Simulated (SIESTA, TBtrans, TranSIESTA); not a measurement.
# Green-function transport: N2 in line between two B chains (relaxed at zero bias, lead layers held), part 4 of 5

Wanted: T(E) and the current-voltage curve of N2 in line between two B chains (relaxed at zero bias, lead layers held). The current runs along the third cell vector; the first and last atoms are layers of the leads.

SIESTA 5.4.2, TranSIESTA 5.4.2 and TBtrans 5.4.2; PBEsol, numerical atomic orbitals (DZP), PseudoDojo norm-conserving files converted to PSML; Green functions with half-infinite leads (the session's first sound run).

So far, transmission at the Fermi level: step 5 (T(E) at 0 V) 1.25; step 7 (bias 0.1 V) 1.25. Also open channels of the lead: step 5 2.00.

**9. Transmission and current under bias, bias 0.2 V**

This step: PBEsol, numerical atomic orbitals (DZP), PseudoDojo norm-conserving files converted to PSML; open system by non-equilibrium Green functions (TBtrans 5.4.2).

Input file TBT.fdf:

```
TS.Voltage 0.2 eV
%block TBT.k
  1 0 0 0.0
  0 1 0 0.0
  0 0 1 0.0
%endblock TBT.k
%block TBT.Contour.line
  from -2.0125 eV to 2.0125 eV
  delta 0.025 eV
  method mid-rule
%endblock TBT.Contour.line
TBT.T.Bulk true
TBT.DOS.Gf true
TBT.T.Eig 3
TBT.Elecs.Eta 0.0001 eV
TBT.DOS.A true
TBT.Current.Orb true
%include DEV.fdf
```

Launch:

```console
OMP_NUM_THREADS=1 mpirun -n 2 tbtrans TBT.fdf > main.tbt0.2.out
```

Output:

```text
[set-up: chosen lines alone; mixer, timer, moment and ruler lines and repeats of a warning are left out throughout]
                           *  WELCOME TO TBtrans  *
reinit: Reading from file TBT.fdf
reinit: System Label: DEV
tbt: Number of transport k-points = 1
tbt: Electronic temperature (reference)             =  300.0000 K
tbt: Voltage                                        =    0.2000 Volts
tbt:           >> Electrodes <<
tbt: >> Left
tbt:   Chemical shift                               =    0.100000 eV
tbt:   Electronic temperature                       =  300.000000 K
[...]
tbt:   Electronic temperature                       =  300.000000 K
tbt:   Electrode self-energy imaginary Eta          =  0.1000E-03 eV
ts:              >> TBtrans contour <<
 Left principal cell is perfect!
 Right principal cell is perfect!
Region (6): [A]-device
  [ 6 -- 11 ]
  [ 1 -- 5 ]
  [ 6 -- 10 ]
  [ 12 -- 16 ]
  [ 7 -- 11 ]
Region (2): [TRI] device region
tbt: [memory] sum of electrode and sparse: 0.991 MB
tbt: Estimated file size of DEV.TBT.nc: 3.871 MB
[...]
Currents (ensure entire Fermi function window):
Left -> Right, V [V] / I [A]: 0.200000     V / 0.966464E-05 A
Left -> Right, V [V] / P [W]: 0.200000     V / -.965278E-06 W
```

Wall time 2.9 s (2 MPI ranks of Arm Neoverse V1, shared host); peak memory 0.19 GiB.

One spin; bias 0.2 V; set to 0 where a lead has no channel. The transmission by energy, zero at the mean Fermi level:

```csv
energy (eV),transmission
-2.000,0
-1.900,0
-1.800,0
-1.700,0
-1.600,0
-1.500,0
-1.400,0
-1.300,0
-1.200,0
-1.100,0
-1.000,0
-0.900,0
-0.800,0.426
-0.700,0.790
-0.600,0.975
-0.500,1.09
-0.400,1.16
-0.300,1.20
-0.200,1.23
-0.100,1.24
0.000,1.25
0.050,1.25
0.100,1.25
0.200,1.24
0.300,1.24
0.400,1.23
0.500,1.21
0.600,1.20
0.700,1.19
0.800,1.18
0.900,1.17
1.000,1.16
1.100,1.15
1.200,1.14
1.300,1.13
1.400,1.12
1.500,1.11
1.600,1.11
1.700,1.10
1.800,1.10
1.900,1.10
2.000,1.10
```

The current is 19.3 μA for both spins, so I/V is 1.25 G0. TBtrans prints one spin, half of that.

**10. Self-consistent junction under bias, bias 0.4 V**

This step: PBEsol, numerical atomic orbitals (DZP), PseudoDojo norm-conserving files converted to PSML; open system by non-equilibrium Green functions (TranSIESTA 5.4.2).

The bias moves on to 0.4 V from the last converged density.

Input file DEV.fdf:

```
SystemLabel DEV
NumberOfAtoms 16
NumberOfSpecies 2
%block ChemicalSpeciesLabel
  1 5 B
  2 7 N
%endblock ChemicalSpeciesLabel
LatticeConstant 1.0 Ang
%block LatticeVectors
  9.000000 0.000000 0.000000
  0.000000 9.000000 0.000000
  0.000000 0.000000 23.980000
%endblock LatticeVectors
AtomicCoordinatesFormat Ang
%block AtomicCoordinatesAndAtomicSpecies
  4.500000 4.500000 0.775000 1
  4.500000 4.500000 2.325000 1
  4.500000 4.500000 3.875000 1
  4.500000 4.500000 5.425000 1
  4.500000 4.500000 6.975000 1
  4.500000 4.500000 8.522176 1
  4.500000 4.500000 10.090143 1
  4.500000 4.500000 11.373360 2
  4.500000 4.500000 12.606649 2
  4.500000 4.500000 13.889846 1
  4.500000 4.500000 15.457827 1
  4.500000 4.500000 17.005000 1
  4.500000 4.500000 18.555000 1
  4.500000 4.500000 20.105000 1
  4.500000 4.500000 21.655000 1
  4.500000 4.500000 23.205000 1
%endblock AtomicCoordinatesAndAtomicSpecies
XC.Functional GGA
XC.Authors PBEsol
PAO.BasisSize DZP
PAO.EnergyShift 0.01 Ry
PAO.SplitNorm 0.15
Mesh.Cutoff 300 Ry
ElectronicTemperature 300 K
Spin non-polarized
MaxSCFIterations 120
SCF.MustConverge true
SCF.DM.Tolerance 0.002
SCF.H.Tolerance 0.03 eV
TS.SCF.DM.Tolerance 0.0001
TS.SCF.H.Tolerance 3.675e-04 Ry
SCF.Mixer.Method Pulay
SCF.Mixer.Weight 0.1
SCF.Mixer.History 4
WriteMullikenPop 1
%block kgrid.MonkhorstPack
  1 0 0 0.0
  0 1 0 0.0
  0 0 7 0.0
%endblock kgrid.MonkhorstPack
%block TS.Elecs
  Left
  Right
%endblock TS.Elecs
%block TS.Elec.Left
  HS ELEC.TSHS
  DM-init bulk
  chemical-potential Left
  semi-inf-direction -A3
  electrode-position 1
  bulk true
  Eta 0.0001 eV
  Out-of-core true
  tbt.Out-of-core false
%endblock TS.Elec.Left
%block TS.Elec.Right
  HS ELEC.TSHS
  DM-init bulk
  chemical-potential Right
  semi-inf-direction +A3
  electrode-position end -1
  bulk true
  Eta 0.0001 eV
  Out-of-core true
  tbt.Out-of-core false
%endblock TS.Elec.Right
%block TS.ChemPots
  Left
  Right
%endblock TS.ChemPots
%block TS.ChemPot.Left
  mu V/2
  contour.eq
    begin
      C-Left
      T-Left
    end
%endblock TS.ChemPot.Left
%block TS.Contour.C-Left
  part circle
  from -40.0 eV + V/2 to -10 kT + V/2
  points 25
  method g-legendre
%endblock TS.Contour.C-Left
%block TS.Contour.T-Left
  part tail
  from prev to inf
  points 10
  method g-fermi
%endblock TS.Contour.T-Left
%block TS.ChemPot.Right
  mu -V/2
  contour.eq
    begin
      C-Right
      T-Right
    end
%endblock TS.ChemPot.Right
%block TS.Contour.C-Right
  part circle
  from -40.0 eV - V/2 to -10 kT - V/2
  points 25
  method g-legendre
%endblock TS.Contour.C-Right
%block TS.Contour.T-Right
  part tail
  from prev to inf
  points 10
  method g-fermi
%endblock TS.Contour.T-Right
TS.Elecs.Neglect.Principal true
TS.Contours.Eq.Pole 2.5 eV
%block TS.Contours.nEq
  neq
%endblock TS.Contours.nEq
%block TS.Contour.nEq.neq
  part line
  from -|V|/2 - 5 kT to |V|/2 + 5 kT
  delta 0.02 eV
  method mid-rule
%endblock TS.Contour.nEq.neq
SaveElectrostaticPotential true
DM.UseSaveDM true
SolutionMethod transiesta
TS.Voltage 0.4 eV
TS.SCF.dQ.Converge false
TS.Contours.nEq.Eta 0.005 eV
```

Launch:

```console
OMP_NUM_THREADS=1 mpirun -n 2 siesta DEV.fdf > main.scf0.4.out
```

Output:

```text
[...]
initatomlists: Number of atoms, orbitals, and projectors:     16   208   128
siesta: k-grid: Number of k-points = 4
ts: Voltage                                         =    0.4000 Volts
Attempting to read DM, EDM from TSDE file... Succeeded...
InitMesh: MESH = 96 x 96 x 250 = 2304000
[...]
iscf     Eharris(eV)        E_KS(eV)     FreeEng(eV)     dDmax    Ef(eV) dHmax(eV)
[...]
ts-scf:    8    -2166.462221    -2166.463394    -2166.463394  0.000213 -5.551446  0.003715
ts-q:    20.383    13.663     1.441    13.663     1.461 -0.530E-01
[...]
ts-q:    20.383    13.663     1.441    13.663     1.461 -0.529E-01
ts-scf:   11    -2166.465393    -2166.464508    -2166.464508  0.000064 -5.551446  0.000804
[...]
SCF Convergence by DM+H criterion
max |DM_out - DM_in|         :     0.0000640898
max |H_out - H_in|      (eV) :     0.0008038622
     Q(TS) - Q(dev)          :    -0.0528666188
SCF cycle converged after 11 iterations
Total charge                  [Q]  :     51.94713
Excess charge                [dQ]  : -5.28666E-02
siesta:         Total =   -1650.068969
siesta:         Fermi =      -5.551446
dhscf: Vacuum level (max, mean) =    0.051754   -0.280398 eV
Job completed
```

Wall time 22 s (2 MPI ranks); peak memory 0.71 GiB.

Electrostatic, mean over the points within 1.5 Å of the atoms' projections. The potential energy less that at 0 V, bias 0.4 V by z:

```csv
z (Å),"potential energy less that at 0 V, bias 0.4 V (eV)"
0.0,0.200
0.5,0.196
1.0,0.191
1.5,0.187
2.0,0.183
2.5,0.179
3.0,0.176
3.5,0.173
4.0,0.170
4.5,0.169
5.0,0.169
5.5,0.173
6.0,0.180
6.5,0.192
7.0,0.202
7.5,0.197
8.0,0.167
8.5,0.116
9.0,0.0660
9.5,0.0363
10.0,0.00919
10.5,0.00216
11.0,0.0159
11.5,0.0210
12.0,0.00138
12.5,-0.0159
13.0,-0.0100
13.5,-9.2e-4
14.0,-0.0158
14.5,-0.0479
15.0,-0.0797
15.5,-0.130
16.0,-0.177
16.5,-0.202
17.0,-0.203
17.5,-0.192
18.0,-0.181
18.5,-0.174
19.0,-0.171
19.5,-0.171
20.0,-0.172
20.5,-0.175
21.0,-0.178
21.5,-0.181
22.0,-0.185
22.5,-0.189
23.0,-0.193
23.5,-0.197
```

The open region is not held to a fixed charge; it ends 0.053 electron under neutrality, which can shift levels. Over a third of the bias falls in the electrode layers or within 2 Å of them; a longer scattering region was not tried.

**11. Transmission and current under bias, bias 0.4 V**

This step: PBEsol, numerical atomic orbitals (DZP), PseudoDojo norm-conserving files converted to PSML; open system by non-equilibrium Green functions (TBtrans 5.4.2).

Changes to TBT.fdf since step 9:

```diff
@@ -1,2 +1,2 @@
-TS.Voltage 0.2 eV
+TS.Voltage 0.4 eV
 %block TBT.k
```

Launch:

```console
OMP_NUM_THREADS=1 mpirun -n 2 tbtrans TBT.fdf > main.tbt0.4.out
```

Output:

```text
[set-up: chosen lines alone; mixer, timer, moment and ruler lines and repeats of a warning are left out throughout]
                           *  WELCOME TO TBtrans  *
reinit: Reading from file TBT.fdf
reinit: System Label: DEV
tbt: Number of transport k-points = 1
tbt: Electronic temperature (reference)             =  300.0000 K
tbt: Voltage                                        =    0.4000 Volts
tbt:           >> Electrodes <<
tbt: >> Left
tbt:   Chemical shift                               =    0.200000 eV
tbt:   Electronic temperature                       =  300.000000 K
[...]
tbt:   Electronic temperature                       =  300.000000 K
tbt:   Electrode self-energy imaginary Eta          =  0.1000E-03 eV
ts:              >> TBtrans contour <<
 Left principal cell is perfect!
 Right principal cell is perfect!
Region (6): [A]-device
  [ 6 -- 11 ]
  [ 1 -- 5 ]
  [ 6 -- 10 ]
  [ 12 -- 16 ]
  [ 7 -- 11 ]
Region (2): [TRI] device region
tbt: [memory] sum of electrode and sparse: 0.991 MB
tbt: Estimated file size of DEV.TBT.nc: 3.871 MB
[...]
Currents (ensure entire Fermi function window):
Left -> Right, V [V] / I [A]: 0.400000     V / 0.194078E-04 A
Left -> Right, V [V] / P [W]: 0.400000     V / -.387053E-05 W
```

Elapsed: 2.9 s, on 2 MPI ranks; peak memory 0.19 GiB.

One spin; bias 0.4 V; set to 0 where a lead has no channel. The transmission by energy, zero at the mean Fermi level:

```csv
energy (eV),transmission
-2.000,0
-1.900,0
-1.800,0
-1.700,0
-1.600,0
-1.500,0
-1.400,0
-1.300,0
-1.200,0
-1.100,0
-1.000,0
-0.900,0
-0.800,0
-0.700,0.516
-0.600,0.884
-0.500,1.05
-0.400,1.14
-0.300,1.20
-0.200,1.23
-0.100,1.25
0.000,1.26
0.050,1.26
0.100,1.26
0.200,1.25
0.300,1.24
0.400,1.23
0.500,1.22
0.600,1.21
0.700,1.20
0.800,1.18
0.900,1.17
1.000,1.16
1.100,1.15
1.200,1.14
1.300,1.13
1.400,1.12
1.500,1.11
1.600,1.11
1.700,1.10
1.800,1.10
1.900,1.10
2.000,1.10
```

The current is 38.8 μA for both spins, so I/V is 1.25 G0. TBtrans prints one spin, half of that. By hand: Landauer's sum over the window from -0.2 to 0.2 eV: T at five even points is 1.23, 1.25, 1.26, 1.26, 1.25, Simpson's rule gives a mean of 1.25, and I ≈ 77.48 µS × 1.25 × 0.4 V = 38.8 μA, with sharp Fermi edges.

**12. The open system under bias, bias 0.7 V**

This step: PBEsol, numerical atomic orbitals (DZP), PseudoDojo norm-conserving files converted to PSML; open system by non-equilibrium Green functions (TranSIESTA 5.4.2).

The bias moves on to 0.7 V from the last converged density.

Changes to DEV.fdf since step 10:

```diff
@@ -139,3 +139,3 @@
 SolutionMethod transiesta
-TS.Voltage 0.4 eV
+TS.Voltage 0.7 eV
 TS.SCF.dQ.Converge false
```

Launch:

```console
OMP_NUM_THREADS=1 mpirun -n 2 siesta DEV.fdf > main.scf0.7.out
```

Output:

```text
[...]
initatomlists: Number of atoms, orbitals, and projectors:     16   208   128
siesta: k-grid: Number of k-points = 4
ts: Voltage                                         =    0.7000 Volts
Attempting to read DM, EDM from TSDE file... Succeeded...
InitMesh: MESH = 96 x 96 x 250 = 2304000
[...]
iscf     Eharris(eV)        E_KS(eV)     FreeEng(eV)     dDmax    Ef(eV) dHmax(eV)
[...]
ts-scf:   10    -2166.375697    -2166.376685    -2166.376685  0.000265 -5.551446  0.001565
ts-q:    20.393    13.663     1.424    13.663     1.465 -0.547E-01
[...]
ts-q:    20.393    13.663     1.424    13.663     1.465 -0.549E-01
ts-scf:   13    -2166.377153    -2166.377340    -2166.377340  0.000088 -5.551446  0.000802
[...]
SCF Convergence by DM+H criterion
max |DM_out - DM_in|         :     0.0000875080
max |H_out - H_in|      (eV) :     0.0008015813
     Q(TS) - Q(dev)          :    -0.0549071146
SCF cycle converged after 13 iterations
Total charge                  [Q]  :     51.94509
Excess charge                [dQ]  : -5.49071E-02
siesta:         Total =   -1649.981800
siesta:         Fermi =      -5.551446
dhscf: Vacuum level (max, mean) =    0.201751   -0.283039 eV
Job completed
```

Run time: 25 s. Hardware: 2 MPI ranks; peak memory 0.69 GiB.

Electrostatic, mean over the points within 1.5 Å of the atoms' projections. Potential energy less that at 0 V, bias 0.7 V against z:

z (Å), potential energy less that at 0 V, bias 0.7 V (eV) and a bar from the least value:
```
        0      0.350 ##############################
        1      0.335 #############################
        2      0.320 #############################
        3      0.306 ############################
        4      0.295 ############################
        5      0.293 ############################
        6      0.313 ############################
        7      0.348 ##############################
        8      0.276 ###########################
        9      0.097 ###################
       10      0.011 ################
       11      0.032 #################
       12      0.005 ###############
       13     -0.013 ###############
       14     -0.035 ##############
       15     -0.151 #########
       16     -0.314 ##
       17     -0.357 
       18     -0.319 ##
       19     -0.300 ##
       20     -0.301 ##
       21     -0.311 ##
       22     -0.324 #
       23     -0.338 #
```

The open region is not held to a fixed charge; it ends 0.055 electron under neutrality, which can shift levels. Over a third of the bias falls in the electrode layers or within 2 Å of them; a longer scattering region was not tried.

**13. Comparing the runs**

The series side by side:

```csv
bias (V),excess charge of the open region (e)
0.1,-0.0524
0.2,-0.0525
0.4,-0.0529
0.7,-0.0549
```

The runs together. Potential energy less that at 0 V against z:

```csv
z (Å),0.1 (eV),0.2 (eV),0.4 (eV),0.7 (eV)
0,0.0500,0.100,0.200,0.350
1,0.0479,0.0958,0.191,0.335
2,0.0459,0.0917,0.183,0.320
3,0.0440,0.0880,0.176,0.306
4,0.0427,0.0853,0.170,0.295
5,0.0425,0.0849,0.169,0.293
6,0.0452,0.0905,0.180,0.313
7,0.0509,0.101,0.202,0.348
8,0.0431,0.0855,0.167,0.276
9,0.0177,0.0349,0.0660,0.0974
10,0.00284,0.00533,0.00919,0.0107
11,0.00355,0.00730,0.0159,0.0319
12,-3.5e-5,1.1e-4,0.00138,0.00485
13,-0.00308,-0.00591,-0.0100,-0.0131
14,-0.00345,-0.00734,-0.0158,-0.0351
15,-0.0189,-0.0387,-0.0797,-0.151
16,-0.0439,-0.0883,-0.177,-0.314
17,-0.0508,-0.102,-0.203,-0.357
18,-0.0452,-0.0908,-0.181,-0.319
19,-0.0428,-0.0857,-0.171,-0.300
20,-0.0430,-0.0862,-0.172,-0.301
21,-0.0444,-0.0889,-0.178,-0.311
22,-0.0463,-0.0926,-0.185,-0.324
23,-0.0483,-0.0967,-0.193,-0.338
```

**14. Transmission and current under bias, bias 0.7 V**

This step: PBEsol, numerical atomic orbitals (DZP), PseudoDojo norm-conserving files converted to PSML; open system by non-equilibrium Green functions (TBtrans 5.4.2).

Changes to TBT.fdf since step 11:

```diff
@@ -1,2 +1,2 @@
-TS.Voltage 0.4 eV
+TS.Voltage 0.7 eV
 %block TBT.k
```

Launch:

```console
OMP_NUM_THREADS=1 mpirun -n 2 tbtrans TBT.fdf > main.tbt0.7.out
```

Output:

```text
[set-up: chosen lines alone; mixer, timer, moment and ruler lines and repeats of a warning are left out throughout]
                           *  WELCOME TO TBtrans  *
reinit: Reading from file TBT.fdf
reinit: System Label: DEV
tbt: Number of transport k-points = 1
tbt: Electronic temperature (reference)             =  300.0000 K
tbt: Voltage                                        =    0.7000 Volts
tbt:           >> Electrodes <<
tbt: >> Left
tbt:   Chemical shift                               =    0.350000 eV
tbt:   Electronic temperature                       =  300.000000 K
[...]
tbt:   Electronic temperature                       =  300.000000 K
tbt:   Electrode self-energy imaginary Eta          =  0.1000E-03 eV
ts:              >> TBtrans contour <<
 Left principal cell is perfect!
 Right principal cell is perfect!
Region (6): [A]-device
  [ 6 -- 11 ]
  [ 1 -- 5 ]
  [ 6 -- 10 ]
  [ 12 -- 16 ]
  [ 7 -- 11 ]
Region (2): [TRI] device region
tbt: [memory] sum of electrode and sparse: 0.991 MB
tbt: Estimated file size of DEV.TBT.nc: 3.871 MB
[...]
Currents (ensure entire Fermi function window):
Left -> Right, V [V] / I [A]: 0.700000     V / 0.342903E-04 A
Left -> Right, V [V] / P [W]: 0.700000     V / -.118547E-04 W
```

Elapsed: 2.9 s, on 2 MPI ranks; peak memory 0.19 GiB.

One spin; bias 0.7 V; set to 0 where a lead has no channel. Transmission against energy, zero at the mean Fermi level:

energy (eV), transmission and a bar:
```
   -2.000       0.00 
   -1.900       0.00 
   -1.800       0.00 
   -1.700       0.00 
   -1.600       0.00 
   -1.500       0.00 
   -1.400       0.00 
   -1.300       0.00 
   -1.200       0.00 
   -1.100       0.00 
   -1.000       0.00 
   -0.900       0.00 
   -0.800       0.00 
   -0.700       0.00 
   -0.600       0.00 
   -0.500       0.86 ####################
   -0.400       1.09 #########################
   -0.300       1.20 ############################
   -0.200       1.25 #############################
   -0.100       1.28 ##############################
    0.000       1.29 ##############################
    0.050       1.29 ##############################
    0.100       1.29 ##############################
    0.200       1.28 ##############################
    0.300       1.27 ##############################
    0.400       1.26 #############################
    0.500       1.25 #############################
    0.600       1.23 #############################
    0.700       1.21 ############################
    0.800       1.20 ############################
    0.900       1.18 ###########################
    1.000       1.17 ###########################
    1.100       1.16 ###########################
    1.200       1.15 ###########################
    1.300       1.13 ##########################
    1.400       1.13 ##########################
    1.500       1.12 ##########################
    1.600       1.11 ##########################
    1.700       1.11 ##########################
    1.800       1.10 ##########################
    1.900       1.10 #########################
    2.000       1.10 #########################
```

The current is 68.6 μA for both spins, so I/V is 1.26 G0. TBtrans prints one spin, half of that. By hand: Landauer's sum over the window from -0.35 to 0.35 eV: T at five even points is 1.15, 1.26, 1.29, 1.29, 1.27, Simpson's rule gives a mean of 1.27, and I ≈ 77.48 µS × 1.27 × 0.7 V = 68.7 μA, with sharp Fermi edges.

**15. Side by side**

The runs compared:

```csv
bias (V),"current (A, both spins)"
0.1,9.65e-6
0.2,1.93e-5
0.4,3.88e-5
0.7,6.86e-5
```

The runs together. Transmission against energy, zero at the mean Fermi level:

```csv
energy (eV),0.1,0.2,0.4,0.7
-2.000,0,0,0,0
-1.800,0,0,0,0
-1.600,0,0,0,0
-1.400,0,0,0,0
-1.200,0,0,0,0
-1.000,0,0,0,0
-0.800,0.565,0.426,0,0
-0.600,0.993,0.975,0.884,0
-0.400,1.16,1.16,1.14,1.09
-0.200,1.23,1.23,1.23,1.25
0.000,1.25,1.25,1.26,1.29
0.025,1.25,1.25,1.26,1.29
0.050,1.25,1.25,1.26,1.29
0.200,1.24,1.24,1.25,1.28
0.400,1.22,1.23,1.23,1.26
0.600,1.20,1.20,1.21,1.23
0.800,1.18,1.18,1.18,1.20
1.000,1.15,1.16,1.16,1.17
1.200,1.14,1.14,1.14,1.15
1.400,1.12,1.12,1.12,1.13
1.600,1.11,1.11,1.11,1.11
1.800,1.10,1.10,1.10,1.10
2.000,1.10,1.10,1.10,1.10
```

**16. The I-V curve**

This step: PBEsol, numerical atomic orbitals (DZP), PseudoDojo norm-conserving files converted to PSML; open system by non-equilibrium Green functions (SIESTA post-processed).

The currents of all voltages are gathered, beside the estimate that a fixed zero-bias T(E) would give.

Table of current through one cell, both spins by bias:

```csv
bias (V),self-consistent (μA),from the zero-bias transmission (μA)
0.000,0,0
0.100,9.65,9.65
0.200,19.3,19.3
0.400,38.8,38.5
0.700,68.6,66.9
```

(Continued in part 5 of 5.)

[Logs are printed without paths, hosts, clocks, repeated set-up lines and the standing remarks that a program may print on its own settings, such as how far it seeks lower states.]

[Hosts, paths, dates, database ids (printed as entryN), source tags and the programs' standing remarks are cut or masked in the printed files.]

[The hand estimate by Mott's formula is printed only where it lies within 25 % of the full integral.]
